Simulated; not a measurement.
# The false plateau in GW convergence: Rb2CdSe2O6 (R-3m)

Aim: vary empty bands and screening cutoff apart and together in G0W0 on Rb2CdSe2O6 (R-3m).

Calculated with an electronic-structure code; G0W0 on PBE, plane waves, PAW; PAW set soft_1.

## (1) Starting point

It takes space group R-3m (No. 166, trigonal). The conventional cell has a = 5.750 Å, b = 5.750 Å, c = 19.669 Å, α = 90.00°, β = 90.00°, γ = 120.00°. Rb has 9 O at 2.94 to 3.09 Å nearest. Nearest to Cd lie 6 O at 2.34 Å. Nearest to Se lie 3 O at 1.72 Å. O has 1 Se at 1.72 Å and 1 Cd at 2.34 Å and 3 Rb at 2.94 to 3.09 Å nearest. Farther neighbours and most contacts between anions are not listed.

Geometry: measured cell, ions relaxed with PBE. The runs that relaxed it are not among those shown.

## (2) 150 empty bands, screening to 50 eV

G0W0 replaces the xc potential by the self-energy, built once from these orbitals. Only a window of levels is corrected, while the sums run over the empty bands that the input names. This step takes PAW set soft_1 files.

Input file input.yaml:

```yaml
crystal:
  lattice:
    - [2.87515, 1.6599686265, 6.5561666667]
    - [-2.87515, 1.6599686265, 6.5561666667]
    - [0.0, -3.3199372529, 6.5561666667]
  atoms:
    - { symbol: Rb, position: [0.8022665693, 0.8022665693, 0.8022665693] }
    - { symbol: Rb, position: [0.1977334307, 0.1977334307, 0.1977334307] }
    - { symbol: Cd, position: [0.0, 0.0, 0.0] }
    - { symbol: Se, position: [0.6258540386, 0.6258540386, 0.6258540386] }
    - { symbol: Se, position: [0.3741459614, 0.3741459614, 0.3741459614] }
    - { symbol: O, position: [0.7448088786, 0.27651698, 0.7448088786] }
    - { symbol: O, position: [0.7448088786, 0.7448088786, 0.27651698] }
    - { symbol: O, position: [0.27651698, 0.7448088786, 0.7448088786] }
    - { symbol: O, position: [0.2551911214, 0.72348302, 0.2551911214] }
    - { symbol: O, position: [0.72348302, 0.2551911214, 0.2551911214] }
    - { symbol: O, position: [0.2551911214, 0.2551911214, 0.72348302] }
kpoints:
  mp_grid: { grid: [2, 2, 2] }
hamiltonian:
  xc: pbe
  pseudopotentials: { kind: paw, paw: { folder: soft_1 } }
scf:
  occupations: { method: fixed }
gw:
  n_empty_bands: 150
  ecut_chi: 50
  qp_bands: [v3, c3]
  qp_kpoints: band_edges
  screening: { model: contour_deformation }
```

Command:

```sh
$ dft run input.yaml --threads 2 --pin off --max-ram 92160MiB --backend cuda --events-out ev --progress --plain --runs-dir out --devices 1 --max-vram 13GiB
```

Numbers of over 12 decimals in the logs are rounded to 6 here.

The program printed:

```text
GPUs: using 1 of 1 available (devices: 1).
Engine: dft, x86_64-unknown-linux-gnu
Pseudopotentials: kind: paw
Pseudopotential: Rb, paw, valence charge 9, recommended cutoff 420 eV (normal), soft_1/Rb.paw
Pseudopotential: Cd, paw, valence charge 20, recommended cutoff 420 eV (normal), soft_1/Cd.paw
Pseudopotential: Se, paw, valence charge 16, recommended cutoff 420 eV (normal), soft_1/Se.paw
Pseudopotential: O, paw, valence charge 6, recommended cutoff 420 eV (normal), soft_1/O.paw
Functional definition: PBE
  parameter kappa = 0.804
  parameter beta = 0.066725
  exchange = pbe_x(kappa = kappa, mu = beta*pi^2/3)
  correlation = pbe_c(beta = beta)
device memory: the entry about to start is reckoned to put 3.0 GiB on a device that reports 52.8 GiB free (of which the cap on the GPU budget leaves the run 13.0 GiB)
GPU FFT provider: cuFFT
GPU libraries: cuBLAS 13.8.2, cuFFT 12.4.0, cuSOLVER 12.3.4
Crystal: 11 atoms, lattice volume = 187.742 Å³
Basis set: ecut = 420 eV, 3717 PW (Γ)
Bands: 64, of which v1, the nominal top of the filled ones, is band 53 counted from 1 (52 counted from 0)
Symmetry: 12 space group operations
Space group: R-3m (ITA 166), of the structure as read, at distance tolerance 5.7e-5 Å
k-points: 4 of 8
Non-local potential: Rb, projectors of the file, l = 0: 3, l = 1: 2, l = 2: 2
Non-local potential: Cd, projectors of the file, l = 0: 3, l = 1: 2, l = 2: 2, l = 3: 1
Non-local potential: Se, projectors of the file, l = 0: 2, l = 1: 2, l = 2: 3, l = 3: 1
Non-local potential: O, projectors of the file, l = 0: 2, l = 1: 2, l = 2: 1
PAW form: soft (Blöchl's): semilocal exchange-correlation on the pseudo side does not see the compensation charge
PAW one-centre angular grid: Rb, 110 points (default); XC on 64 Gauss nodes
PAW one-centre angular grid: Cd, 590 points (default); XC on 64 Gauss nodes
PAW one-centre angular grid: Se, 590 points (default); XC on 64 Gauss nodes
PAW one-centre angular grid: O, 110 points (default); XC on 64 Gauss nodes
Initial density: superposition of atomic densities (chi_scale 0.1, normalization cell, long waves kept (reshape's long-wave potential 0.06 eV rms))
Initial wavefunctions: pseudopotential atomic-orbital guess
GPU buffer pool allocated for 125000 grid points (all kernels)
GPU transforms: local potential and band sums: pruned to the plane-wave sphere, on 50×50×50
Functional: x = pbe(κ = 0.804, μ = 0.219515), c = pbe(β = 0.066725)
SCF iter   1: F=—  HF=-29140.343493 eV  |F-HF|=—  |Δ(HF+E_count)|=         —  Δρ=8.32e-2  dr2=2.59e1  ethr=3.10e-3  ⟨swp⟩=4.8  Hψ=822  notcnv=0  defer=27
preconditioner: auto → Resta (q_TF=auto, 2.480 Å⁻¹)  ε∞=3.8  [insulator: Δε(μ)=2.700 eV  Ē_g=13.922 eV  n_scr=46 (ndim 8)  ℏωp=23.3 eV  f_vac=0.022  ε∞_Penn≈3.8]
SCF iter   2: F=—  HF=-29132.777336 eV  |F-HF|=—  |Δ(HF+E_count)|=    7.57e0  Δρ=3.46e-2  dr2=4.71e0  ethr=3.10e-3  ⟨swp⟩=3.0  Hψ=554  notcnv=0  defer=30
SCF iter   3: F=—  HF=-29131.146117 eV  |F-HF|=—  |Δ(HF+E_count)|=    1.63e0  Δρ=1.11e-2  dr2=3.85e-1  ethr=3.10e-3  ⟨swp⟩=3.0  Hψ=557  notcnv=0  defer=30
SCF iter   4: F=—  HF=-29131.064453 eV  |F-HF|=—  |Δ(HF+E_count)|=   8.17e-2  Δρ=5.88e-3  dr2=8.21e-2  ethr=3.63e-4  ⟨swp⟩=3.0  Hψ=457  notcnv=0  defer=32
SCF iter   5: F=—  HF=-29131.056326 eV  |F-HF|=—  |Δ(HF+E_count)|=   8.13e-3  Δρ=3.94e-3  dr2=2.83e-2  ethr=7.74e-5  ⟨swp⟩=3.0  Hψ=468  notcnv=0  defer=35
SCF iter   6: F=—  HF=-29131.051173 eV  |F-HF|=—  |Δ(HF+E_count)|=   5.15e-3  Δρ=7.62e-4  dr2=1.12e-3  ethr=2.67e-5  ⟨swp⟩=2.5  Hψ=350  notcnv=0  defer=36
SCF iter   7: F=—  HF=-29131.052071 eV  |F-HF|=—  |Δ(HF+E_count)|=   8.98e-4  Δρ=1.88e-4  dr2=1.04e-4  ethr=1.06e-6  ⟨swp⟩=2.0  Hψ=501  notcnv=0  defer=35
SCF iter   8: F=—  HF=-29131.052111 eV  |F-HF|=—  |Δ(HF+E_count)|=   4.05e-5  Δρ=9.60e-5  dr2=2.03e-5  ethr=9.81e-8  ⟨swp⟩=2.0  Hψ=440  notcnv=0  defer=33
[...]
device memory: the entry about to start is reckoned to put 3.7 GiB on a device that reports 52.0 GiB free (of which the cap on the GPU budget leaves the run 13.0 GiB)
NSCF: frozen V_eff on 4 k-points
[...]
device memory: the entry about to start is reckoned to put 2.8 GiB on a device that reports 50.0 GiB free (of which the cap on the GPU budget leaves the run 13.0 GiB)
NSCF: frozen V_eff on 4 k-points
G₀W₀ screening: q 1/4
[... further progress lines ...]
device memory: the entry about to start is reckoned to put 1.3 GiB on a device that reports 49.9 GiB free (of which the cap on the GPU budget leaves the run 13.0 GiB)
NSCF: frozen V_eff on 1 k-points
device memory: the entry about to start is reckoned to put 1.3 GiB on a device that reports 50.3 GiB free (of which the cap on the GPU budget leaves the run 13.0 GiB)
NSCF: frozen V_eff on 1 k-points
device memory: the entry about to start is reckoned to put 1.3 GiB on a device that reports 49.6 GiB free (of which the cap on the GPU budget leaves the run 13.0 GiB)
NSCF: frozen V_eff on 1 k-points
SCF converged after 11 iterations
Free energy (F): -29131.052131 eV
Harris-Foulkes:  -29131.052131 eV  (|F-HF|=7.96e-9)
Internal energy: -29131.052131 eV  (E = F + TS)
E sigma→0 (E₀):  -29131.052131 eV
Fermi energy:    5.601621 eV
--- Per-component energies (eV) ---
  E_band       = -1532.025873
  E_kinetic    = 2035.533255
  E_local      = -14104.034877  (includes V_loc(G=0)·N_el)
  E_nonlocal   = 107.945445
  E_hartree    = 6443.819468
  E_xc         = -1005.412532
  E_vxc        = -1184.678091  (∫ρ·V_xc dr)
  E_paw        = -14580.925934  (= ΣΔE_a)
  E_vpaw       = -1274.433556  (= ΣTr[D̂ρ^β])
  E_aug_tail   = 0.004282  (compensation charges beyond the density's cutoff)
  E_ewald      = -8027.981240
  E_smearing   = -0.000000  (= −TS)
  E_closure    = -0.000000  (closes the sum)
  Σ components = -29131.052131   (vs F -29131.052131, Δ=0.00e0)
--- Band table (eV) ---
  k-point 0: bands = [... 49 lower, 5.3284, 5.4249, 5.4249, 5.4818, 9.4926, 10.3183, 10.3183, 10.9785, ... 7 higher]
  k-point 1: bands = [... 49 lower, 5.1302, 5.2936, 5.4511, 5.6016, 10.1867, 10.3376, 11.1019, 11.8973, ... 7 higher]
  k-point 2: bands = [... 49 lower, 5.1244, 5.4266, 5.4977, 5.5689, 10.1290, 10.4937, 11.0900, 11.8484, ... 7 higher]
  k-point 3: bands = [... 49 lower, 5.3356, 5.3607, 5.4484, 5.4582, 9.7724, 10.3448, 10.3999, 10.3999, ... 7 higher]
--- G₀W₀: contour deformation, 6 samples at zero and on the imaginary axis and 1 off it, 8 q-points, 150 empty bands' worth ---
  eigenvalues of the whole cell's RPA ε∞ on this k-mesh (on a slab, of 1 + 4πα/V) = 2.6802, 3.5511, 3.5511; static W/v taken at q = 0 is 0.300213
  gw.qp_kpoints: band_edges: 4 of 4 stored k-points solved, in 1 pass; an edge of the gap read off the rows below is read off those points alone
    ik  band        ε_KS         Σx   Σc(E_QP)       V_xc       Z   E_QP_lin       E_QP  E_QP is
     0    51      5.4249   -27.8315     4.7112   -22.4881  0.7655     4.7867     4.7928  root
     0    52      5.4249   -27.8315     4.7112   -22.4881  0.7655     4.7867     4.7928  root
     0    53      5.4818   -26.4157     5.1164   -20.6302  0.7515     4.8052     4.8127  root
     0    54      9.4926    -9.8562    -3.7471   -14.9272  0.8328    10.8341    10.8165  root
     0    55     10.3183   -10.9162    -3.0178   -15.3999  0.8120    11.8078    11.7842  root
     0    56     10.3183   -10.9162    -3.0178   -15.3999  0.8120    11.8078    11.7842  root
     1    51      5.2936   -23.0815     3.7270   -18.6583  0.7758     4.5905     4.5975  root
     1    52      5.4511   -27.6867     4.7678   -22.2943  0.7637     4.8206     4.8265  root
     1    53      5.6016   -24.3126     3.9222   -19.7564  0.7727     4.9620     4.9676  root
     1    54     10.1867   -11.8839    -3.0012   -16.3142  0.8118    11.6373    11.6157  root
     1    55     10.3376   -11.3172    -2.9134   -15.6984  0.8094    11.8287    11.8053  root
     1    56     11.1019   -10.1490    -3.4896   -15.1840  0.8157    12.6774    12.6473  root
     2    51      5.4266   -23.5517     3.7648   -19.0854  0.7769     4.7182     4.7251  root
     2    52      5.4977   -27.8914     4.7669   -22.5117  0.7642     4.8794     4.8850  root
[...]
3    52      5.4484   -26.3440     5.1176   -20.5479  0.7513     4.7622     4.7699  root
     3    53      5.4582   -23.7000     3.6980   -19.3866  0.7769     4.8376     4.8428  root
     3    54      9.7724   -10.7455    -3.8192   -16.0836  0.8267    11.3161    11.2912  root
     3    55     10.3448   -10.2359    -3.5705   -15.2108  0.8272    11.7702    11.7491  root
     3    56     10.3999   -10.9143    -3.0944   -15.5027  0.8107    11.9192    11.8939  root
```

Elapsed: 9.9 s, on 1 × NVIDIA H100 80GB HBM3 (shared by 6 runs) with 2 threads of AMD EPYC 7R13 (Zen 3), shared host; peak memory 1.2 GiB; 10 s of CPU time.

Reading the cycles: dr2 is the Hartree energy of the density residual (eV), the measure of convergence; HF is the Harris–Foulkes estimate of the energy, which meets the free energy F at convergence.

This step gave:

* bands summed: 203
* RPA ε∞ on this mesh (eigenvalues): 2.680, 3.551, 3.551
* plane waves in the screening matrix: 163
* q-points in the mesh: 8
* G0W0 gap on the mesh: 5.849 eV
* k of the valence top: 0, 0, -0.5
* k of the conduction bottom: 0, 0, 0
* starting gap on the mesh: 3.891 eV
* Z at the valence top: 0.7727
* Z at the conduction bottom: 0.8328
* least direct G0W0 gap on the computed points: 6.004 eV

The gap on the mesh goes from 3.89 eV to 5.85 eV, a correction of +1.96 eV. Between the two edge states, bare exchange in place of the xc potential would open the gap by 9.63 eV, and correlation takes back 7.67 eV.

## (3) 783 empty bands, screening to 50 eV

Changes to input.yaml since step 2:

```diff
@@ -25,3 +25,3 @@
 gw:
-  n_empty_bands: 150
+  n_empty_bands: 783
   ecut_chi: 50
```

The program printed:

```text
GPUs: using 1 of 1 available (devices: 1).
[...]
GPU FFT provider: cuFFT
GPU libraries: cuBLAS 13.8.2, cuFFT 12.4.0, cuSOLVER 12.3.4
Crystal: 11 atoms, lattice volume = 187.742 Å³
Basis set: ecut = 420 eV, 3717 PW (Γ)
Bands: 64, of which v1, the nominal top of the filled ones, is band 53 counted from 1 (52 counted from 0)
Symmetry: 12 space group operations
[...]
k-points: 4 of 8
[...]
1    52      5.4511   -27.6867     4.5533   -22.2943  0.7640     4.6011     4.6120  root
[...]
3    53      5.4582   -23.7000     3.4846   -19.3866  0.7772     4.6197     4.6294  root
     3    54      9.7724   -10.7455    -4.2010   -16.0836  0.8262    10.9226    10.9095  root
     3    55     10.3448   -10.2359    -3.8879   -15.2108  0.8267    11.4438    11.4318  root
     3    56     10.3999   -10.9143    -3.3734   -15.5027  0.8103    11.6309    11.6149  root
[key lines of the parts left out:]
SCF converged after 11 iterations
Free energy (F): -29131.052131 eV
Fermi energy:    5.601621 eV
```

The job ended after 11 s (1 × NVIDIA H100 80GB HBM3 (shared by 6 runs) with 2 threads; peak memory 1.5 GiB; 12 s of CPU time).

Numbers from this step:

| Item | Value |
| --- | --- |
| bands summed | 836 |
| RPA ε∞ on this mesh (eigenvalues) | 2.689, 3.564, 3.564 |
| plane waves in the screening matrix | 163 |
| G0W0 gap on the mesh | 5.690 eV |
| k of the valence top | 0, 0, -0.5 |
| k of the conduction bottom | 0, 0, 0 |
| starting gap on the mesh | 3.891 eV |
| least direct G0W0 gap on the computed points | 5.831 eV |

Against the run with 2×2×2 mesh, 150 empty bands, screening to 50 eV, PAW set soft_1 files, the gap moves by −0.16 eV.

## (4) 426 empty bands, screening to 100 eV

Another rung: the empty bands reach about as high as the screening cutoff, so the two stay in balance.

Changes to input.yaml since step 3:

```diff
@@ -25,4 +25,4 @@
 gw:
-  n_empty_bands: 783
-  ecut_chi: 50
+  n_empty_bands: 426
+  ecut_chi: 100
   qp_bands: [v3, c3]
```

The program printed:

```text
GPUs: using 1 of 1 available (devices: 1).
[...]
GPU FFT provider: cuFFT
GPU libraries: cuBLAS 13.8.2, cuFFT 12.4.0, cuSOLVER 12.3.4
Crystal: 11 atoms, lattice volume = 187.742 Å³
Basis set: ecut = 420 eV, 3717 PW (Γ)
Bands: 64, of which v1, the nominal top of the filled ones, is band 53 counted from 1 (52 counted from 0)
Symmetry: 12 space group operations
[...]
k-points: 4 of 8
[...]
1    52      5.4511   -27.6867     4.5906   -22.2943  0.7559     4.6396     4.6494  root
[...]
3    53      5.4582   -23.7000     3.4124   -19.3866  0.7696     4.5458     4.5571  root
     3    54      9.7724   -10.7455    -4.1717   -16.0836  0.8213    10.9524    10.9388  root
     3    55     10.3448   -10.2359    -3.8134   -15.2108  0.8222    11.5198    11.5062  root
     3    56     10.3999   -10.9143    -3.3661   -15.5027  0.8048    11.6380    11.6222  root
[key lines of the parts left out:]
SCF converged after 11 iterations
Free energy (F): -29131.052131 eV
Fermi energy:    5.601621 eV
```

The job ended after 6.4 s (1 × NVIDIA H100 80GB HBM3 (shared by 6 runs) with 2 threads; peak memory 1.4 GiB; 8.6 s of CPU time).

The G0W0 gap on the mesh is 5.763 eV.

## (5) 2215 empty bands, screening to 100 eV

Changes to input.yaml since step 4:

```diff
@@ -25,3 +25,3 @@
 gw:
-  n_empty_bands: 426
+  n_empty_bands: 2215
   ecut_chi: 100
```

The program printed:

```text
GPUs: using 1 of 1 available (devices: 1).
[...]
GPU FFT provider: cuFFT
GPU libraries: cuBLAS 13.8.2, cuFFT 12.4.0, cuSOLVER 12.3.4
Crystal: 11 atoms, lattice volume = 187.742 Å³
Basis set: ecut = 420 eV, 3717 PW (Γ)
Bands: 64, of which v1, the nominal top of the filled ones, is band 53 counted from 1 (52 counted from 0)
Symmetry: 12 space group operations
[...]
k-points: 4 of 8
[...]
1    52      5.4511   -27.6867     4.4438   -22.2943  0.7558     4.4887     4.5026  root
[...]
3    53      5.4582   -23.7000     3.2702   -19.3866  0.7696     4.3996     4.4150  root
     3    54      9.7724   -10.7455    -4.3492   -16.0836  0.8211    10.7707    10.7612  root
     3    55     10.3448   -10.2359    -3.9755   -15.2108  0.8221    11.3539    11.3442  root
     3    56     10.3999   -10.9143    -3.5104   -15.5027  0.8048    11.4899    11.4779  root
[key lines of the parts left out:]
SCF converged after 11 iterations
Free energy (F): -29131.052131 eV
Fermi energy:    5.601621 eV
```

The job ended after 76 s (1 × NVIDIA H100 80GB HBM3 (shared by 6 runs) with 2 threads; peak memory 2.8 GiB).

The G0W0 gap on the mesh is 5.740 eV.

## (6) 150 empty bands, screening to 150 eV

Changes to input.yaml since step 5:

```diff
@@ -25,4 +25,4 @@
 gw:
-  n_empty_bands: 2215
-  ecut_chi: 100
+  n_empty_bands: 150
+  ecut_chi: 150
   qp_bands: [v3, c3]
```

The program printed:

```text
GPUs: using 1 of 1 available (devices: 1).
[...]
GPU FFT provider: cuFFT
GPU libraries: cuBLAS 13.8.2, cuFFT 12.4.0, cuSOLVER 12.3.4
Crystal: 11 atoms, lattice volume = 187.742 Å³
Basis set: ecut = 420 eV, 3717 PW (Γ)
Bands: 64, of which v1, the nominal top of the filled ones, is band 53 counted from 1 (52 counted from 0)
Symmetry: 12 space group operations
[...]
k-points: 4 of 8
[...]
1    52      5.4511   -27.6867     4.9123   -22.2943  0.7532     4.9676     4.9710  root
[...]
3    53      5.4582   -23.7000     3.7202   -19.3866  0.7675     4.8602     4.8650  root
     3    54      9.7724   -10.7455    -3.7296   -16.0836  0.8210    11.4083    11.3808  root
     3    55     10.3448   -10.2359    -3.4566   -15.2108  0.8212    11.8871    11.8630  root
     3    56     10.3999   -10.9143    -3.0277   -15.5027  0.8042    11.9875    11.9606  root
[key lines of the parts left out:]
SCF converged after 11 iterations
Free energy (F): -29131.052131 eV
Fermi energy:    5.601621 eV
```

Elapsed: 12 s, on 1 × NVIDIA H100 80GB HBM3 (shared by 6 runs) with 2 threads; peak memory 1.4 GiB; 9.3 s of CPU time.

The G0W0 gap on the mesh is 5.880 eV.

[end of part 1 of 2]

[Paths, hosts, dates, memory and timing lines, banners, echoed tables and standing remarks are left out of the program output.]

[Logs are printed without paths, hosts, clocks, repeated set-up lines and the standing remarks that a program may print on its own settings, such as how far it seeks lower states.]

[Runs of the session that timed out or met a known fault of the program may be left out.]

[Cells called generated may have been cut or substituted from an entry of the Crystallography Open Database or the Materials Project.]

[Hosts, paths, dates, database ids (printed as entryN), source tags and the programs' standing remarks are cut or masked in the printed files.]
